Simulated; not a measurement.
# Current across vacuum gaps: Ag(100) / 4.75 Å vacuum / Ag(100) and others

The current across several gaps between the same faces, first Ag(100) / 4.75 Å vacuum / Ag(100).

Method: plane-wave DFT, PBE, PAW files; density and current solved under bias between two reservoirs (Landauer), atoms on ideal sites; PAW set soft_1.

### 1. The starting structure

The cell holds 24 atoms: 24 Ag. Cell: a = 2.889 Å, b = 2.889 Å, c = 63.698 Å, α = 90.0°, β = 90.0°, γ = 90.0°. It derives from Ag. Regions: left lead, 12 atoms (12 Ag); right lead, 12 atoms (12 Ag). Vacuum lies along c.

### 2. Gap of 4.75 Å

The density is solved on a 7×7 mesh with one point along the slab's normal, since vacuum closes the cell; the transmission takes a finer 14×14 mesh, because tunnelling weighs small parts of the zone. The current is taken at 300 K, and the energy step of 0.036 eV resolves that Fermi function; the density is filled with the wider smearing of 0.1 eV, which the coarser mesh needs. The outer part of each lead acts as a reservoir.

input.yaml

```yaml
crystal:
  lattice:
    - [2.8893797293, 0.0, 0.0]
    - [0.0, 2.8893797293, 0.0]
    - [0.0, 0.0, 63.6982]
  atoms:
    - { symbol: Ag, position: [0.0, 0.0, 0.1098932152] }
    - { symbol: Ag, position: [0.5, 0.5, 0.1419679049] }
    - { symbol: Ag, position: [0.0, 0.0, 0.1740425946] }
    - { symbol: Ag, position: [0.5, 0.5, 0.2061172843] }
    - { symbol: Ag, position: [0.0, 0.0, 0.238191974] }
    - { symbol: Ag, position: [0.5, 0.5, 0.2702666637] }
    - { symbol: Ag, position: [0.0, 0.0, 0.3023413534] }
    - { symbol: Ag, position: [0.5, 0.5, 0.3344160432] }
    - { symbol: Ag, position: [0.0, 0.0, 0.3664907329] }
    - { symbol: Ag, position: [0.5, 0.5, 0.3985654226] }
    - { symbol: Ag, position: [0.0, 0.0, 0.4306401123] }
    - { symbol: Ag, position: [0.5, 0.5, 0.462714802] }
    - { symbol: Ag, position: [0.5, 0.5, 0.537285198] }
    - { symbol: Ag, position: [0.0, 0.0, 0.5693598877] }
    - { symbol: Ag, position: [0.5, 0.5, 0.6014345774] }
    - { symbol: Ag, position: [0.0, 0.0, 0.6335092671] }
    - { symbol: Ag, position: [0.5, 0.5, 0.6655839568] }
    - { symbol: Ag, position: [0.0, 0.0, 0.6976586466] }
    - { symbol: Ag, position: [0.5, 0.5, 0.7297333363] }
    - { symbol: Ag, position: [0.0, 0.0, 0.761808026] }
    - { symbol: Ag, position: [0.5, 0.5, 0.7938827157] }
    - { symbol: Ag, position: [0.0, 0.0, 0.8259574054] }
    - { symbol: Ag, position: [0.5, 0.5, 0.8580320951] }
    - { symbol: Ag, position: [0.0, 0.0, 0.8901067848] }
kpoints:
  mp_grid: { grid: [7, 7, 1] }
hamiltonian:
  xc: pbe
  pseudopotentials: { kind: paw, paw: { folder: soft_1 } }
scf:
  occupations: { method: fermi_dirac, width: 0.1 }
  max_iter: 80
output:
  current_voltage:
    leads: [[5, 7], [17, 19]]
    bias: [0.6]
    kmesh: [14, 14]
    de: 0.036
    electrode_ends: [11, 12]
  write_potential: true
  write_density: true
  volumetric_format: npy
  elf: true
```

The run is started by

```console
dft run input.yaml --threads 4 --pin off --max-ram 15360MiB --backend cpu --events-out ev --progress --plain --runs-dir out
```

Numbers of over 12 decimals in the logs are rounded to 6 here.

The program printed:

```text
Engine: dft, x86_64-unknown-linux-gnu
Pseudopotentials: kind: paw
Pseudopotential: Ag, paw, valence charge 19, recommended cutoff 420 eV (normal), soft_1/Ag.paw
Functional definition: PBE
  parameter kappa = 0.804
  parameter beta = 0.066725
  exchange = pbe_x(kappa = kappa, mu = beta*pi^2/3)
  correlation = pbe_c(beta = beta)
Crystal: 24 atoms, lattice volume = 531.785 Å³
Basis set: ecut = 420 eV, 10337 PW (Γ)
Bands: 274, of which v1, the nominal top of the filled ones, is band 228 counted from 1 (227 counted from 0)
Symmetry: 16 space group operations
Space group: P4/mmm (ITA 123), of the structure as read, at distance tolerance 8.1e-5 Å
k-points: 10 of 49
Non-local potential: Ag, projectors of the file, l = 0: 3, l = 1: 2, l = 2: 2, l = 3: 1
PAW form: soft (Blöchl's): semilocal exchange-correlation on the pseudo side does not see the compensation charge
PAW one-centre angular grid: Ag, 590 points (default); XC on 64 Gauss nodes
Initial density: superposition of atomic densities (neutral atoms: chi_scale 0, normalization atom)
Initial wavefunctions: pseudopotential atomic-orbital guess
Functional: x = pbe(κ = 0.804, μ = 0.219515), c = pbe(β = 0.066725)
SCF iter   1: F=—  HF=-182178.810671 eV  |F-HF|=—  |Δ(HF+E_count)|=         —  Δρ=5.95e-2  dr2=2.06e1  ethr=3.10e-3  ⟨swp⟩=5.5  Hψ=8914  notcnv=0  defer=124
preconditioner: auto → LDOS  [metal: Δε(μ)=0.036 eV  Ē_g=9.858 eV  σ=0.100 eV  W_gap=0.09  n_scr=176 (ndim 8)  ℏωp=26.2 eV  f_vac=0.215  D(μ)=5.95/eV (n_scr^D=28)  β→1.0]
SCF iter   2: F=—  HF=-182183.794018 eV  |F-HF|=—  |Δ(HF+E_count)|=    4.98e0  Δρ=8.72e-2  dr2=3.31e1  ethr=3.10e-3  ⟨swp⟩=2.7  Hψ=5757  notcnv=0  defer=312
SCF iter   3: F=—  HF=-182173.534719 eV  |F-HF|=—  |Δ(HF+E_count)|=    1.03e1  Δρ=1.60e-2  dr2=9.68e-1  ethr=3.10e-3  ⟨swp⟩=2.7  Hψ=5126  notcnv=0  defer=308
SCF iter   4: F=—  HF=-182173.276345 eV  |F-HF|=—  |Δ(HF+E_count)|=   2.58e-1  Δρ=1.04e-3  dr2=6.96e-3  ethr=2.12e-4  ⟨swp⟩=2.5  Hψ=5085  notcnv=0  defer=306
SCF iter   5: F=—  HF=-182173.277477 eV  |F-HF|=—  |Δ(HF+E_count)|=   1.13e-3  Δρ=6.04e-4  dr2=2.03e-3  ethr=1.53e-6  ⟨swp⟩=2.9  Hψ=5468  notcnv=0  defer=306
SCF iter   6: F=—  HF=-182173.277111 eV  |F-HF|=—  |Δ(HF+E_count)|=   3.66e-4  Δρ=1.32e-4  dr2=1.24e-4  ethr=4.44e-7  ⟨swp⟩=2.5  Hψ=4239  notcnv=0  defer=306
SCF iter   7: F=—  HF=-182173.276971 eV  |F-HF|=—  |Δ(HF+E_count)|=   1.40e-4  Δρ=4.54e-5  dr2=2.04e-5  ethr=2.71e-8  ⟨swp⟩=2.1  Hψ=4044  notcnv=0  defer=306
SCF iter   8: F=—  HF=-182173.277007 eV  |F-HF|=—  |Δ(HF+E_count)|=   3.52e-5  Δρ=1.47e-5  dr2=1.53e-6  ethr=4.47e-9  ⟨swp⟩=2.0  Hψ=3847  notcnv=0  defer=306
SCF iter   9: F=—  HF=-182173.277007 eV  |F-HF|=—  |Δ(HF+E_count)|=   5.13e-7  Δρ=5.00e-6  dr2=2.56e-7  ethr=3.36e-10  ⟨swp⟩=2.0  Hψ=3806  notcnv=0  defer=306
SCF iter  10: F=-182173.277007 eV  HF=-182173.277007 eV  |F-HF|=3.30e-8  |Δ(HF+E_count)|=   1.58e-8  Δρ=2.16e-6  dr2=4.56e-8  ethr=2.19e-11  ⟨swp⟩=12.5  Hψ=12333  notcnv=0
SCF 1 converged in 10 iterations: F = -182173.277007 eV  dr2 = 4.56e-8
  greatest PAW one-centre occupation: 1.001 electrons in one spin orbital (limit 2), on the Ag atom at site 21 (counted from 0), in its partial waves of l = 0
bias +0 V, iteration  1: dr2 5.63e-2 eV, mean Fermi level 12.3169 eV
bias +0 V, iteration  2: dr2 6.64e-3 eV, mean Fermi level 12.3120 eV
bias +0 V, iteration  3: dr2 3.77e-4 eV, mean Fermi level 12.3144 eV
bias +0 V, iteration  4: dr2 4.16e-5 eV, mean Fermi level 12.3151 eV
bias +0 V, iteration  5: dr2 1.86e-6 eV, mean Fermi level 12.3154 eV
bias +0 V, iteration  6: dr2 1.92e-7 eV, mean Fermi level 12.3156 eV
bias +0 V, iteration  7: dr2 2.83e-8 eV, mean Fermi level 12.3157 eV
bias +0.6 V, iteration  1: dr2 3.93e1 eV, mean Fermi level 12.3325 eV
bias +0.6 V, iteration  2: dr2 6.94e0 eV, mean Fermi level 12.3182 eV
bias +0.6 V, iteration  3: dr2 7.80e-3 eV, mean Fermi level 12.3157 eV
bias +0.6 V, iteration  4: dr2 6.02e-4 eV, mean Fermi level 12.3150 eV
bias +0.6 V, iteration  5: dr2 7.85e-5 eV, mean Fermi level 12.3152 eV
bias +0.6 V, iteration  6: dr2 4.53e-6 eV, mean Fermi level 12.3152 eV
bias +0.6 V, iteration  7: dr2 5.88e-7 eV, mean Fermi level 12.3153 eV
bias +0.6 V, iteration  8: dr2 8.83e-8 eV, mean Fermi level 12.3153 eV
transmission: 119 of 1188 steps passed
transmission: 243 of 1188 steps passed
[...]
transmission: 1188 of 1188 steps passed
WARN: The output density's exchange-correlation potential varies sharply where the density is thin. Do not read a vacuum level from v_tot or v_xc, or from such a field of the output density. On a cell that repeats whose density bears no net charge and no dipole along the vacuum's axis use v_es (v_loc + v_h of the components); under efield.dipole_correction with no amplitude use v_es + v_field, which holds any externa [...]
SCF converged after 10 iterations
Free energy (F): -182173.277007 eV
Harris-Foulkes:  -182173.277007 eV  (|F-HF|=3.30e-8)
Internal energy: -182173.097266 eV  (E = F + TS)
E sigma→0 (E₀):  -182173.187136 eV
Entropy (-TS):   -0.179741 eV (-7.489 meV/atom)
Fermi energy:    12.303082 eV
--- Per-component energies (eV) ---
  E_band       = -7905.680822
  E_kinetic    = 11228.245560
  E_local      = -750773.810202  (includes V_loc(G=0)·N_el)
  E_nonlocal   = 762.037754
  E_hartree    = 373857.982965
  E_xc         = -3816.946293
  E_vxc        = -4831.030667  (∫ρ·V_xc dr)
  E_paw        = -94931.772526  (= ΣΔE_a)
  E_vpaw       = -12007.099990  (= ΣTr[D̂ρ^β])
  E_aug_tail   = 0.008926  (compensation charges beyond the density's cutoff)
  E_ewald      = 281501.156550
  E_smearing   = -0.179741  (= −TS)
  E_closure    = 0.000000  (closes the sum)
  Σ components = -182173.277007   (vs F -182173.277007, Δ=0.00e0)
--- Band table (eV; the first three rows and the last of 10) ---
  k-point 0: bands = [... 224 lower, 9.4592, 9.4592, 9.5119, 9.5119, 9.5122, 9.5122, 9.5909, 9.6725, ... 42 higher]
  k-point 1: bands = [... 224 lower, 9.4738, 9.4738, 9.4787, 9.4792, 9.6620, 9.7287, 10.4068, 10.5019, ... 42 higher]
  k-point 2: bands = [... 224 lower, 9.4057, 9.4062, 9.8870, 9.9364, 10.7152, 10.7865, 11.6494, 11.7541, ... 42 higher]
  k-point 9: bands = [... 224 lower, 14.5509, 14.5523, 14.9684, 14.9741, 15.1541, 15.1844, 15.5635, 15.5759, ... 42 higher]
--- Current–voltage curve ---
  leads      : [5, 7] from 7.00 to 29.47 and [17, 19] from 34.22 to 56.70 Å, reservoirs outside 21.30 and 42.40
  electrodes : end at 29.47 and 34.22 Å
  density    : 287 bands, filled at a thermal energy of 1.000e-1 eV; current at 300 K
  bias (V)   current (A)   every other point   every other energy   edges, levels   drop (V)   electrons moved   misfit (meV)   iterations
        +0      0.0000e0            0.0000e0             0.0000e0        0.0000e0     +0.000            0.00e0           88.7   7
      +0.6     4.8172e-6           4.8660e-6            4.8169e-6      4.9182e-11     +0.544           1.10e-2           87.3   8
  At 0 V the conductance is 8.0237e-6 S, 9.6109e13 S/m².
```

Elapsed: 2.8 min, on 4 threads of Intel Xeon Platinum 8375C at 2.90GHz (Ice Lake), shared host; peak memory 4.6 GiB.

The column dr2 measures how far the density is from self-consistency, as an energy; F and HF (Harris–Foulkes) agree once it is small.

This step gave:

```
free energy                               : -182173.2770 eV
energy at zero smearing                   : -182173.1871 eV
Fermi energy                              : 12.30 eV
conductance at 0 V                        : 9.61e13 S/m²
conductance at 0 V per cell               : 0.1036 G₀
current at 0.6 V                          : 4.82e-6 A
voltage drop at 0.6 V                     : 0.5444 V
cell area                                 : 8.349 Å²
I/V at the lowest positive bias, per cell : 0.1036 G₀
```

Cell area 8.349 Å². Table of current through one cell, I by bias:

| bias (V) | current through one cell, I (μA) |
| --- | --- |
| 0.000 | 0 |
| 0.600 | 4.82 |

Curves for up to five of the biases; the window between the two Fermi levels is ±V/2. Transmission per spin, zone mean against energy, zero at the mean Fermi level; read off at these points:

```
energy (eV)     0 V   0.6 V
     -0.576       -  0.0697
     -0.504       -  0.0737
     -0.468       -  0.0756
     -0.396       -  0.0796
     -0.360       -  0.0813
     -0.288  0.0851  0.0853
     -0.252  0.0873  0.0865
     -0.180  0.0916  0.0908
     -0.144  0.0938  0.0942
     -0.072  0.0985  0.0978
     -0.036   0.101   0.100
      0.000   0.103   0.103
      0.036   0.106   0.106
      0.072   0.109   0.108
      0.144   0.112   0.113
      0.180   0.114   0.116
      0.252   0.121   0.122
      0.288   0.124   0.125
      0.360       -   0.130
      0.396       -   0.135
      0.468       -   0.139
      0.504       -   0.143
      0.576       -   0.150
```

Open channels of the leads at 0 V, zone mean against energy, zero at the Fermi level:

```csv
energy (eV),channels left,channels right
-0.288,0.923,0.923
-0.252,0.923,0.923
-0.216,0.923,0.923
-0.180,0.923,0.923
-0.144,0.883,0.883
-0.108,0.883,0.883
-0.072,0.883,0.883
-0.036,0.923,0.923
0.000,0.923,0.923
0.036,0.923,0.923
0.072,0.923,0.923
0.108,0.923,0.923
0.144,0.883,0.883
0.180,0.883,0.883
0.216,0.923,0.923
0.252,0.923,0.923
0.288,0.923,0.923
```

The Hartree potential energy less that at 0 V, planar mean, 0.6 V by z:

```
z (Å)  Hartree potential energy less that at 0 V, planar mean, 0.6 V (eV)
    2                                                               0.114
    4                                                               0.223
    6                                                               0.299
    8                                                               0.297
   10                                                               0.295
   12                                                               0.290
   14                                                               0.285
   16                                                               0.282
   18                                                               0.273
   20                                                               0.275
   22                                                               0.272
   24                                                               0.270
   26                                                               0.272
   28                                                               0.268
   30                                                               0.274
   32                                                             -0.0328
   34                                                              -0.279
   36                                                              -0.273
   38                                                              -0.276
   40                                                              -0.271
   42                                                              -0.272
   44                                                              -0.276
   46                                                              -0.275
   48                                                              -0.282
   50                                                              -0.289
   52                                                              -0.295
   54                                                              -0.298
   56                                                              -0.299
   58                                                              -0.295
   60                                                              -0.202
   62                                                             -0.0915
```

ELF in the ca plane at fractional y = 0.000, with atoms of Ag within 0.2 Å of it. It is the smooth field of the valence electrons, not physical close to the nuclei.

Values, 5 rows by 16 columns, each cell a mean:
```
0.17 0.17 0.41 0.50 0.18 0.17 0.37 0.53 0.19 0.16 0.34 0.55 0.21 0.06 0.01 0.00
0.18 0.18 0.22 0.25 0.18 0.17 0.21 0.26 0.18 0.17 0.20 0.27 0.15 0.05 0.01 0.00
0.18 0.18 0.18 0.18 0.18 0.18 0.19 0.18 0.19 0.17 0.18 0.17 0.14 0.05 0.01 0.00
0.17 0.17 0.28 0.32 0.18 0.17 0.26 0.34 0.18 0.16 0.24 0.36 0.17 0.05 0.01 0.00
0.17 0.17 0.47 0.57 0.18 0.16 0.42 0.61 0.20 0.15 0.37 0.63 0.23 0.06 0.01 0.00
```
Columns run along c (16.0 Å, from fractional 0.72 to 0.97 of the cell), rows up along a (2.9 Å). Atoms in or near the plane, at fractional coordinates: Ag at (0.76, 0.00), Ag at (0.83, 0.00), Ag at (0.89, 0.00).

Electrostatic potential energy in the ca plane at fractional y = 0.000, with atoms of Ag within 0.2 Å of it. With pseudopotentials it is smooth inside the atoms' cores, unlike the true potential.

Ten even steps from '0' (-16 eV) to '9' (17 eV), each cell a mean:
```
89999711311799998203205899984023048999999999
89999840004899998610037999997200279999999999
99999986568999999865578999998755789999999999
99889998889998899988889988899888899999999999
99889987778998899887789988999877899999999999
89999863136899998742258999998522489999999999
89999720102799998401016999985000058999999999
79999602720699998216405899983056038999999999
```
Columns run along c (16.0 Å, from fractional 0.72 to 0.97 of the cell; values clipped at the 3rd and 97th percentile), rows up along a (2.9 Å). Atoms in or near the plane, at fractional coordinates: Ag at (0.76, 0.00), Ag at (0.83, 0.00), Ag at (0.89, 0.00).

Valence density in the ca plane at fractional y = 0.000, with atoms of Ag within 0.2 Å of it. It is the smooth field of the valence electrons, not physical close to the nuclei.

Ten steps, logarithmic in the rise over the least value, from '0' (0 e/Å³) to '9' (20 e/Å³), each cell a mean:
```
11001258985210011479863100013799731000000000
11111135663111111356642111112466520000000000
11111112321111111123321111111233210000000000
11111111111111111111111111111111100000000000
11111112221111111112211111111122100000000000
11111124542111111245431111111355310000000000
11001247874210011368852110113688631000000000
21001268996210011589973100014799741000000000
```
Columns run along c (16.0 Å, from fractional 0.72 to 0.97 of the cell), rows up along a (2.9 Å). Atoms in or near the plane, at fractional coordinates: Ag at (0.76, 0.00), Ag at (0.83, 0.00), Ag at (0.89, 0.00).

I/V at 0.6 V is 0.1036 G0 per cell.

By hand: at 0.6 V the transmission averages 0.104 per spin between −V/2 and V/2, so I ≈ G0 T V = 7.748×10⁻⁵ S × 0.104 × 0.6 V = 4.8e-6 A, against 4.8e-6 A from the program's sum.

### 3. The sweep at 6.5 Å, gap 6.5 A, plane to plane

The gap changes to 6.5 Å.

The cell differs from the one that the last finished run ended in (c 63.698 → 65.448 Å).

input.yaml

```yaml
crystal:
  lattice:
    - [2.8893797293, 0.0, 0.0]
    - [0.0, 2.8893797293, 0.0]
    - [0.0, 0.0, 65.4482]
  atoms:
    - { symbol: Ag, position: [0.0, 0.0, 0.1069548131] }
    - { symbol: Ag, position: [0.5, 0.5, 0.1381718672] }
    - { symbol: Ag, position: [0.0, 0.0, 0.1693889213] }
    - { symbol: Ag, position: [0.5, 0.5, 0.2006059754] }
    - { symbol: Ag, position: [0.0, 0.0, 0.2318230295] }
    - { symbol: Ag, position: [0.5, 0.5, 0.2630400836] }
    - { symbol: Ag, position: [0.0, 0.0, 0.2942571377] }
    - { symbol: Ag, position: [0.5, 0.5, 0.3254741918] }
    - { symbol: Ag, position: [0.0, 0.0, 0.3566912459] }
    - { symbol: Ag, position: [0.5, 0.5, 0.3879083] }
    - { symbol: Ag, position: [0.0, 0.0, 0.4191253541] }
    - { symbol: Ag, position: [0.5, 0.5, 0.4503424082] }
    - { symbol: Ag, position: [0.5, 0.5, 0.5496575918] }
    - { symbol: Ag, position: [0.0, 0.0, 0.5808746459] }
    - { symbol: Ag, position: [0.5, 0.5, 0.6120917] }
    - { symbol: Ag, position: [0.0, 0.0, 0.6433087541] }
    - { symbol: Ag, position: [0.5, 0.5, 0.6745258082] }
    - { symbol: Ag, position: [0.0, 0.0, 0.7057428623] }
    - { symbol: Ag, position: [0.5, 0.5, 0.7369599164] }
    - { symbol: Ag, position: [0.0, 0.0, 0.7681769705] }
    - { symbol: Ag, position: [0.5, 0.5, 0.7993940246] }
    - { symbol: Ag, position: [0.0, 0.0, 0.8306110787] }
    - { symbol: Ag, position: [0.5, 0.5, 0.8618281328] }
    - { symbol: Ag, position: [0.0, 0.0, 0.8930451869] }
kpoints:
  mp_grid: { grid: [7, 7, 1] }
hamiltonian:
  xc: pbe
  pseudopotentials: { kind: paw, paw: { folder: soft_1 } }
scf:
  occupations: { method: fermi_dirac, width: 0.1 }
  max_iter: 80
output:
  current_voltage:
    leads: [[5, 7], [17, 19]]
    bias: [0.6]
    kmesh: [14, 14]
    de: 0.036
    electrode_ends: [11, 12]
  write_potential: true
  write_density: true
  volumetric_format: npy
```

The program printed:

```text
[...]
Crystal: 24 atoms, lattice volume = 546.395 Å³
Basis set: ecut = 420 eV, 10599 PW (Γ)
Bands: 274, of which v1, the nominal top of the filled ones, is band 228 counted from 1 (227 counted from 0)
Symmetry: 16 space group operations
[...]
k-points: 10 of 49
[...]
k-point 2: bands = [... 224 lower, 8.9645, 8.9645, 9.4700, 9.4752, 10.3078, 10.3165, 11.2559, 11.2713, ... 42 higher]
  k-point 9: bands = [... 224 lower, 14.1134, 14.1135, 14.5324, 14.5328, 14.7285, 14.7317, 15.1297, 15.1306, ... 42 higher]
--- Current–voltage curve ---
[...]
electrodes : end at 29.47 and 35.97 Å
  density    : 287 bands, filled at a thermal energy of 1.000e-1 eV; current at 300 K
[...]
At 0 V the conductance is 3.5267e-7 S, 4.2243e12 S/m².
[key lines of the parts left out:]
SCF converged after 10 iterations
Free energy (F): -182173.245364 eV
Fermi energy:    11.866333 eV
```

Run time: 2.9 min. Hardware: 4 threads; peak memory 4.3 GiB.

Numbers from this step:

| Item | Value |
| --- | --- |
| free energy | -182173.2454 eV |
| energy at zero smearing | -182173.1541 eV |
| Fermi energy | 11.87 eV |
| conductance at 0 V | 4.22e12 S/m² |
| conductance at 0 V per cell | 0.004552 G₀ |
| current at 0.6 V | 2.18e-7 A |
| voltage drop at 0.6 V | 0.5952 V |
| I/V at the lowest positive bias, per cell | 0.004685 G₀ |

[end of part 1 of 2]

[Logs are printed without paths, hosts, clocks, repeated set-up lines and the standing remarks that a program may print on its own settings, such as how far it seeks lower states.]

[Hosts, paths, dates, database ids (printed as entryN), source tags and the programs' standing remarks are cut or masked in the printed files.]
